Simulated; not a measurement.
# Electron–phonon scattering in SnAs (Fm-3m), part 2 of 3

Wanted: the electron–phonon coupling λ, α²F(ω) and the phonon-limited resistivity of SnAs (Fm-3m), on meshes from cheap to dear.

DFT PBEsol, scalar-relativistic, plane waves, PAW.

So far. Step 2 (Relaxing cell and atoms): The largest force is now zero by symmetry and the largest stress component 0.043 GPa, small enough for phonons. The relaxed cell has a = 5.715 Å (conventional setting).

## Step 3: Phonons by linear response: q 2×2×2, k 6×6×6

Before any scattering is computed, the phonons show whether the structure is a minimum.

input.yaml reads:

```yaml
crystal:
  lattice:
    - [0.0, 2.8575090151, 2.8575090151]
    - [2.8575090151, 0.0, 2.8575090151]
    - [2.8575090151, 2.8575090151, 0.0]
  atoms:
    - { symbol: Sn, position: [0.0, 0.0, 0.0] }
    - { symbol: As, position: [0.5, 0.5, 0.5] }
kpoints:
  mp_grid: { grid: [6, 6, 6] }
hamiltonian:
  xc: pbesol
scf:
  occupations: { method: methfessel_paxton, width: 0.2 }
output:
  eigenvalues: true
phonons:
  method: dfpt
  qmesh: [2, 2, 2]
  temperatures: { t_max: 1000, t_step: 50 }
  qpath:
    path:
      - [[0.0, 0.0, 0.0], [0.5, 0.0, 0.5], [0.625, 0.25, 0.625]]
      - [[0.375, 0.375, 0.75], [0.0, 0.0, 0.0], [0.5, 0.5, 0.5], [0.5, 0.25, 0.75], [0.5, 0.0, 0.5]]
    npoints: 10
```

Command:

```bash
$ dft run input.yaml --threads 4 --pin off --max-ram 10240MiB --backend cpu --events-out ev --progress --plain --runs-dir out
```

Numbers of over 12 decimals in the logs are rounded to 6 here.

What it wrote:

```text
[...]
Crystal: 2 atoms, lattice volume = 46.665 Å³
Basis set: ecut = 420 eV, 941 PW (Γ), exchange–correlation on 60×60×60 points (8 copies of the dense FFT grid, shifted against one another)
Bands: 19, of which v1, the nominal top of the filled ones, is band 15 counted from 1 (14 counted from 0)
Symmetry: 48 space group operations
k-points: 16 of 216
[...]
SCF iter   1: F=—  HF=-10762.939597 eV  |F-HF|=—  |Δ(HF+E_count)|=         —  Δρ=3.55e-3  dr2=9.53e-3  ethr=1.77e-3  ⟨swp⟩=5.4  Hψ=1385  notcnv=0
[...]
SCF iter   8: F=-10762.934864 eV  HF=-10762.934864 eV  |F-HF|=3.64e-12  |Δ(HF+E_count)|=  1.64e-10  S|Δr|=    0.00e0  Δρ=1.34e-7  dr2=6.89e-12  ethr=1.00e-12  ⟨swp⟩=5.8  Hψ=1478  notcnv=0
SCF 1 converged in 8 iterations: F = -10762.934864 eV  dr2 = 6.89e-12
[...]
phonons: the bands overlap, so this run is a metal and interpolates without the dipole-dipole term. If the crystal is really an insulator or semiconductor, its LO-TO splitting is missing
NSCF: frozen V_eff on 16 k-points
[...]
DFPT response loops at q = (0, 0, 0) (fractional): preconditioner auto → Kerker (q_TF=auto, 2.520 Å⁻¹) (partly filled bands, converged f_vac=0.000); β = 1.00, the filter's whole step (`scf.mixing.beta` (0.50) is not read by the response loops under this deck's `scf.mixing.preconditioner`; to damp them name `kerker` or `kerker_dos`, under which they read `scf.mixing.beta`, and type it under 1.00, their step now; both keys bind the ground state too); Broyden in place of MSR1
[...]
SCF converged after 8 iterations
Stability not checked: this state was not tested for a lower state beside it, because cold or Methfessel-Paxton smearing, or corrected tetrahedra, fill the levels in a way that the test cannot read (fill_not_monotonic; see scf.lower_state_search)
Free energy (F): -10762.934864 eV
[...]
Internal energy: -10762.937391 eV  (E = F + TS)
E sigma→0 (E₀):  -10762.935496 eV
Entropy (-TS):   0.002527 eV (1.264 meV/atom)
Fermi energy:    10.694887 eV
[...]
--- Band table (eV; the first three rows and the last of 16) ---
  k-point 0: bands = [... 11 lower, 8.3478, 9.9090, 9.9090, 9.9090, 16.5028, 16.5028, 16.5028, 17.0224]
  k-point 1: bands = [... 11 lower, 6.3829, 9.9518, 9.9518, 11.2029, 14.9726, 14.9726, 15.1234, 17.0793]
  k-point 2: bands = [... 11 lower, 3.8962, 10.1564, 10.1564, 11.8053, 13.1820, 13.1820, 13.8695, 18.5090]
  k-point 15: bands = [... 11 lower, 4.2084, 5.6054, 6.8006, 10.3245, 14.9831, 15.3730, 18.5711, 19.1445]
--- Phonons (Γ-DFPT): 2 representative perturbations + reference (Σ response iterations 5) ---
  ASR residual: 1.592e-4 → 0.000e0 eV/Å²; symmetrization residual: 1.279e-5 eV/Å²
  ASR residual per site (eV/Å²): 1.59e-4 5.69e-5
  Γ frequencies (cm⁻¹): 0.00 0.00 0.00 100.93 100.93 100.93
--- Phonons (arbitrary-q DFPT): 3 irreducible q on the 2×2×2 mesh ---
  q = [0.0000, 0.0000, 0.0000] (star 1, of the zone-centre solve; hermiticity 1.49e-5, symmetrization 2.29e-11): -0.00 -0.00 0.00 100.93 100.93 100.93
  q = [0.0000, 0.0000, -0.5000] (star 4, 2 solved perturbations on 68 of 216 k-point pairs; hermiticity 1.94e-13, symmetrization 1.28e-11): 102.86 102.86 123.58 123.58 132.91 155.38
  q = [0.0000, -0.5000, -0.5000] (star 3, 4 solved perturbations in 152 linear systems a pass and spin channel, the states on 46 of 216 k-point pairs; hermiticity 3.89e-6, symmetrization 1.50e-12): 40.70 40.70 59.43 92.33 92.33 137.68
  sum rule: each row above includes the acoustic sum rule's correction from the zone centre's row sums; it moved no ω² by more than (0.60 cm⁻¹)²
  mesh force constants: q→R imaginary residual 2.44e-17; ASR residual 1.592e-4 → 0.000e0 eV/Å²; symmetrization residual 5.329e-15 eV/Å²
  interpolated dispersion: 62 rows × 6 modes
  density of states and harmonic sums: on the 20×20×20 q-mesh, interpolated from the force constants of a 2×2×2 supercell (no non-analytic term)
  largest difference from the sums on the solved wave vectors: F 4.78e-2 eV, S 8.01e-5 and C_V 3.23e-5 eV/K
  zero-point energy: 0.038173 eV/cell   skipped modes (ω ≤ 0): 3   left out of the sums: 6.25e-5 of the cell's modes: C_V's classical limit lies that fraction below 3 k_B per atom; for a crystal, a wire or a layer, F and S can be off by more, and a phonons.interpolated_qmesh denser along its periods is the remedy for the sampling
```

The job ended after 6.4 s (4 threads of Intel Xeon Platinum 8559C (Emerald Rapids), shared host; peak memory 0.6 GiB; 22 s of CPU time).

The column dr2 measures how far the density is from self-consistency, as an energy; F and HF (Harris–Foulkes) agree once it is small.

Numbers from this step:

```yaml
zero_point_energy: 0.03817 eV/cell
share_of_imaginary_modes_in_the_plain_interpolation_between_solved_wavevectors: 0
highest_frequency_solved_or_plainly_interpolated: 155.4 cm⁻¹
debye_temperature_second_moment: 196 K
```

Solved on the 2×2×2 mesh alone; all other wavevectors are interpolated. Phonon branches along the path, in cm⁻¹:

```csv
point,branch 1,branch 2,branch 3,branch 4,branch 5,branch 6
Γ,0,0,0,101,101,101
halfway,63,63,95,111,111,115
X,41,41,59,92,92,138
halfway,49,58,66,96,99,138
U,65,79,86,104,113,138
jump to K,65,79,86,104,113,138
halfway,80,80,110,111,123,123
Γ,0,0,0,101,101,101
halfway,74,74,99,112,112,127
L,103,103,124,124,133,155
halfway,86,90,111,115,130,139
W,76,76,86,94,129,129
halfway,59,64,70,95,107,137
X,41,41,59,92,92,138
```

The phonon branches as a text plot (rows in cm⁻¹):

```
    152 |                                      *****
    146 |                                     *     **
    139 |           ********                          *      ****
    133 |        ***        ***              *  *********  **
    126 |       *           *****           *  * **     ****
    120 |                  * *** *         *  ***  ***      *
    113 |    ***         ** ***** **      * **       **      *
    107 |  **** *       * **    *****    ***           *
    100 |**      ***   *** *        ******  *  ******   *     *
     94 |      *    ****         *            *     **   ********
     87 |    ** *         ******             *        ** **
     81 |        *       ** *****          *           **  *
     74 |   *     **     * *      **        *           ******
     68 |              **        *                          ***
     62 |      **   ***  **               **                 * **
     55 |    **  *     **         ***                         *
     49 |  **     **   *                  *                    *
     42 |           ***             *    *                     **
     36 |  *                        *    *
     29 | *                          *
     23 |                            *  *
     16 | *                             *
     10 |
      3 |*                            **
         Γ           X  U|K            Γ         L        W     X
```

Lowest modes at the softest wavevector of the mesh. The modes at q = (0.000, 0.500, 0.500) (shares of kinetic energy by element, %):

```csv
mode,frequency (cm⁻¹),Sn %,As %
1,40.7,68,32
2,40.7,68,32
3,59.4,74,26
4,92.3,32,68
5,92.3,32,68
6,137.7,26,74
```

Displacements in mode 2 (40.7 cm⁻¹), the largest set to 1, in the home cell:
```
Sn1  0.00  0.09  1.00
As2  0.00 -0.08 -0.87
```

Displacements in mode 6 (137.7 cm⁻¹), the largest set to 1, in the home cell:
```
Sn1  0.47  0.00  0.00
As2 -1.00  0.00  0.00
```

Among the solved wavevectors the lowest mode, translations apart, is 40.7 cm⁻¹, so these are real on this k mesh.

## Step 4: Electron–phonon run: q 2×2×2, k 6×6×6, scattering 8×8×8

A first run on coarse meshes.

Edit input.yaml of step 3 so:

```diff
@@ -25 +25,6 @@
     npoints: 10
+  electrical_resistivity:
+    mesh: [8, 8, 8]
+    temperatures: [20.0, 50.0, 80.0, 100.0, 150.0, 200.0, 273.0, 300.0, 400.0, 500.0, 600.0, 800.0]
+  superconductivity: { mesh: [8, 8, 8], eliashberg_equations: false }
+  electron_occupations: "off"
```

What it wrote:

```text
[...]
Crystal: 2 atoms, lattice volume = 46.665 Å³
Basis set: ecut = 420 eV, 941 PW (Γ), exchange–correlation on 60×60×60 points (8 copies of the dense FFT grid, shifted against one another)
Bands: 19, of which v1, the nominal top of the filled ones, is band 15 counted from 1 (14 counted from 0)
Symmetry: 48 space group operations
k-points: 16 of 216
[...]
SCF iter   1: F=—  HF=-10762.939597 eV  |F-HF|=—  |Δ(HF+E_count)|=         —  Δρ=3.55e-3  dr2=9.53e-3  ethr=1.77e-3  ⟨swp⟩=5.4  Hψ=1385  notcnv=0
[...]
SCF iter   8: F=-10762.934864 eV  HF=-10762.934864 eV  |F-HF|=3.64e-12  |Δ(HF+E_count)|=  1.64e-10  S|Δr|=    0.00e0  Δρ=1.34e-7  dr2=6.89e-12  ethr=1.00e-12  ⟨swp⟩=5.8  Hψ=1478  notcnv=0
SCF 1 converged in 8 iterations: F = -10762.934864 eV  dr2 = 6.89e-12
[...]
SCF iter   1: F=—  HF=-10762.939597 eV  |F-HF|=—  |Δ(HF+E_count)|=         —  Δρ=3.55e-3  dr2=9.53e-3  ethr=1.77e-3  ⟨swp⟩=5.4  Hψ=1385  notcnv=0
[...]
SCF iter   8: F=-10762.934864 eV  HF=-10762.934864 eV  |F-HF|=5.46e-12  |Δ(HF+E_count)|=  1.64e-10  S|Δr|=    0.00e0  Δρ=1.34e-7  dr2=6.96e-12  ethr=1.00e-12  ⟨swp⟩=1.9  Hψ=938  notcnv=0
SCF 2 converged in 8 iterations: F = -10762.934864 eV  dr2 = 6.96e-12
[...]
SCF converged after 8 iterations
[...]
Free energy (F): -10762.934864 eV
[...]
Internal energy: -10762.937391 eV  (E = F + TS)
E sigma→0 (E₀):  -10762.935496 eV
Entropy (-TS):   0.002527 eV (1.264 meV/atom)
Fermi energy:    10.694887 eV
[...]
--- Band table (eV; the first three rows and the last of 16) ---
  k-point 0: bands = [... 11 lower, 8.3478, 9.9090, 9.9090, 9.9090, 16.5028, 16.5028, 16.5028, 17.0224]
  k-point 1: bands = [... 11 lower, 6.3829, 9.9518, 9.9518, 11.2029, 14.9726, 14.9726, 15.1234, 17.0793]
  k-point 2: bands = [... 11 lower, 3.8962, 10.1564, 10.1564, 11.8053, 13.1820, 13.1820, 13.8695, 18.5090]
  k-point 15: bands = [... 11 lower, 4.2084, 5.6054, 6.8006, 10.3245, 14.9831, 15.3730, 18.5711, 19.1445]
[...]
ASR residual: 1.840e-4 → 0.000e0 eV/Å²; symmetrization residual: 1.566e-7 eV/Å²
  ASR residual per site (eV/Å²): 1.84e-4 5.06e-5
  Γ frequencies (cm⁻¹): 0.00 0.00 0.00 100.93 100.93 100.93
--- Phonons (arbitrary-q DFPT): 3 irreducible q on the 2×2×2 mesh ---
[...]
interpolated dispersion: 62 rows × 6 modes
[...]
--- Electrical resistivity: potentials and phonons of a 2×2×2 supercell ---
  scattering by harmonic phonons alone, with no dipole-dipole term; scattering by other electrons, impurities, surfaces and spin disorder is left out, and so is spin–orbit coupling
  the resistivity is that of a variational response, whose dependence on the energy is improved iteratively
  at the Fermi level of each mesh (of a tensor a third of its trace):
           mesh   spin    states/(eV spin)  plasma energy (eV)         λ      λ_tr    ħω_log (meV)
          8×8×8                     0.3529              8.1296    0.6097    0.6807          13.082
          4×4×4                     0.4015              5.9735    0.7173    0.8064          13.252
  resistivity on the deck's mesh, µΩ·cm:
     T (K)       trace/3  mesh converged            xx            yy            zz    lowest order   relaxation time
     20.00     1.8003e-2              no     1.8003e-2     1.8003e-2     1.8003e-2       3.4911e-2         1.8984e-2
     50.00     7.7983e-1              no     7.7983e-1     7.7983e-1     7.7983e-1       9.7387e-1         7.5287e-1
     80.00      2.2601e0              no      2.2601e0      2.2601e0      2.2601e0        2.4149e0          2.0894e0
    100.00      3.2550e0              no      3.2550e0      3.2550e0      3.2550e0        3.3714e0          2.9833e0
    150.00      5.5885e0              no      5.5885e0      5.5885e0      5.5885e0        5.6661e0          5.0910e0
    200.00      7.7967e0              no      7.7967e0      7.7967e0      7.7967e0        7.8745e0          7.0923e0
    273.00      1.0932e1              no      1.0932e1      1.0932e1      1.0932e1        1.1031e1          9.9374e0
    300.00      1.2080e1              no      1.2080e1      1.2080e1      1.2080e1        1.2189e1          1.0979e1
    400.00      1.6310e1              no      1.6310e1      1.6310e1      1.6310e1        1.6464e1          1.4821e1
    500.00      2.0548e1              no      2.0548e1      2.0548e1      2.0548e1        2.0762e1          1.8672e1
    600.00      2.4820e1              no      2.4820e1      2.4820e1      2.4820e1        2.5109e1          2.2559e1
    800.00      3.3559e1              no      3.3559e1      3.3559e1      3.3559e1        3.4069e1          3.0513e1
  mean free path at 20 K (of a tensor a third of its trace): 6783 nm by what each carries, 5567 by the Fermi surface alone
  Hall coefficient in a weak field at 20 K (a third of the trace): -1.974e-10 m³/C (as a tensor it moves by 12.2 % between the two finest meshes); by each state's relaxation time: -1.948e-10 m³/C; by a constant relaxation time: -1.761e-10 m³/C
[...]
the resistivity times a path that all electrons share, by the Fermi surface of the deck's mesh alone (a third of the trace): 1.002e-15 Ω·m²
  not converged in the mesh (λ; λ_tr; the resistivity at 20 K by 90.65 %; the resistivity at 50 K by 112.59 %; the resistivity at 80 K by 117.02 %; the resistivity at 100 K by 117.79 %; the resistivity at 150 K by 118.36 %; the resistivity at 200 K by 118.45 %; the resistivity at 273 K by 118.36 %; the resistivity at 300 K by 118.29 %; the resistivity at 400 K by 117.92 %; the resistivity at 500 K by 117.41 %; the re [...]
  vibrations of 8 cells: unjudged by the run; compare a larger repeat
  the changes of the potential over all sites missed a rigid shift's by 0.00 % (the site terms' by 0.01 %)
  between the force constants' wavevectors the phonons are obtained by Fourier interpolation alone: phonons.electron_occupations is off
--- Superconductivity: potentials and phonons of a 2×2×2 supercell ---
  pairing by harmonic phonons, in the closed forms alone; spin fluctuations are left out, and so is spin–orbit coupling
           mesh         λ    ħω_log (meV)  μ* declared at (meV)
          8×8×8    0.6097          13.082               13.633
          4×4×4    0.7173          13.252               13.802
  λ by the species' shares of the modes' patterns: Sn 0.2614, As 0.3483
  transition temperature on the deck's mesh (K), isotropic and anisotropic, restricted to the Fermi surface (FSR) and over the full bandwidth (FBW), and the last with the density of states resolved in a narrower window:
        μ*   McMillan   Allen–Dynes      iso. FSR      iso. FBW    aniso. FSR    aniso. FBW  narrow window
      0.08      4.430         4.557             -             -             -             -              -
      0.10      3.642         3.738             -             -             -             -              -
      0.12      2.923         2.994             -             -             -             -              -
      0.13      2.591         2.651             -             -             -             -              -
      0.14      2.278         2.329             -             -             -             -              -
      0.16      1.714         1.750             -             -             -             -              -
      0.20      0.843         0.858             -             -             -             -              -
  not judged without the Eliashberg equations: between neighbouring meshes, the two finest first, λ moves by 17.65 %
  vibrations of 8 cells: unjudged by the run; compare a larger repeat
[...]
```

The job ended after 12 s (4 threads; peak memory 0.66 GiB).

This step gave:

```
resistivity at 300 K                 : 12.08 μΩ cm
coupling constant λ                  : 0.6097
density of states at the Fermi level : 0.3529 states/eV a spin and cell
log mean phonon energy ħω_log        : 13.08 meV
transport coupling constant λ_tr     : 0.6807, 0.6807, 0.6807 (xx, yy, zz)
Drude plasma energy                  : 8.13, 8.13, 8.13 eV (xx, yy, zz)
resistivity times mean free path     : 10.02, 10.02, 10.02 × 10⁻¹⁶ Ω m² (xx, yy, zz)
second-moment phonon energy ħω₂      : 13.63 meV
coupling λ by branch                 : 0.0558, 0.0513, 0.0954, 0.134, 0.153, 0.121 (branches by rank of frequency)
```

Resistivity, by row:

```csv
T (K),ρ_xx (μΩ cm),ρ_yy,ρ_zz,"ρ by Ziman's lowest order, mean","ρ by relaxation times, mean",within 2 % of the coarser mesh
20,0.018,0.018,0.018,0.03491,0.01898,no
50,0.7798,0.7798,0.7798,0.9739,0.7529,no
80,2.26,2.26,2.26,2.415,2.089,no
100,3.255,3.255,3.255,3.371,2.983,no
150,5.588,5.588,5.588,5.666,5.091,no
200,7.797,7.797,7.797,7.874,7.092,no
273,10.93,10.93,10.93,11.03,9.937,no
300,12.08,12.08,12.08,12.19,10.98,no
400,16.31,16.31,16.31,16.46,14.82,no
500,20.55,20.55,20.55,20.76,18.67,no
600,24.82,24.82,24.82,25.11,22.56,no
800,33.56,33.56,33.56,34.07,30.51,no
```

By its own test the run is not converged in the mesh. λ = 0.610 and 12.1 μΩ cm at 300 K. The run's own test puts 118 % between its two finest meshes on the component of the resistivity at 300 K that moves most, so it is not converged. By the run's own test λ moves by 18 % between its two finest scattering meshes.

[end of part 2 of 3]

[Logs are printed without paths, hosts, clocks, repeated set-up lines and the standing remarks that a program may print on its own settings, such as how far it seeks lower states.]

[Hosts, paths, dates, database ids (printed as entryN), source tags and the programs' standing remarks are cut or masked in the printed files.]
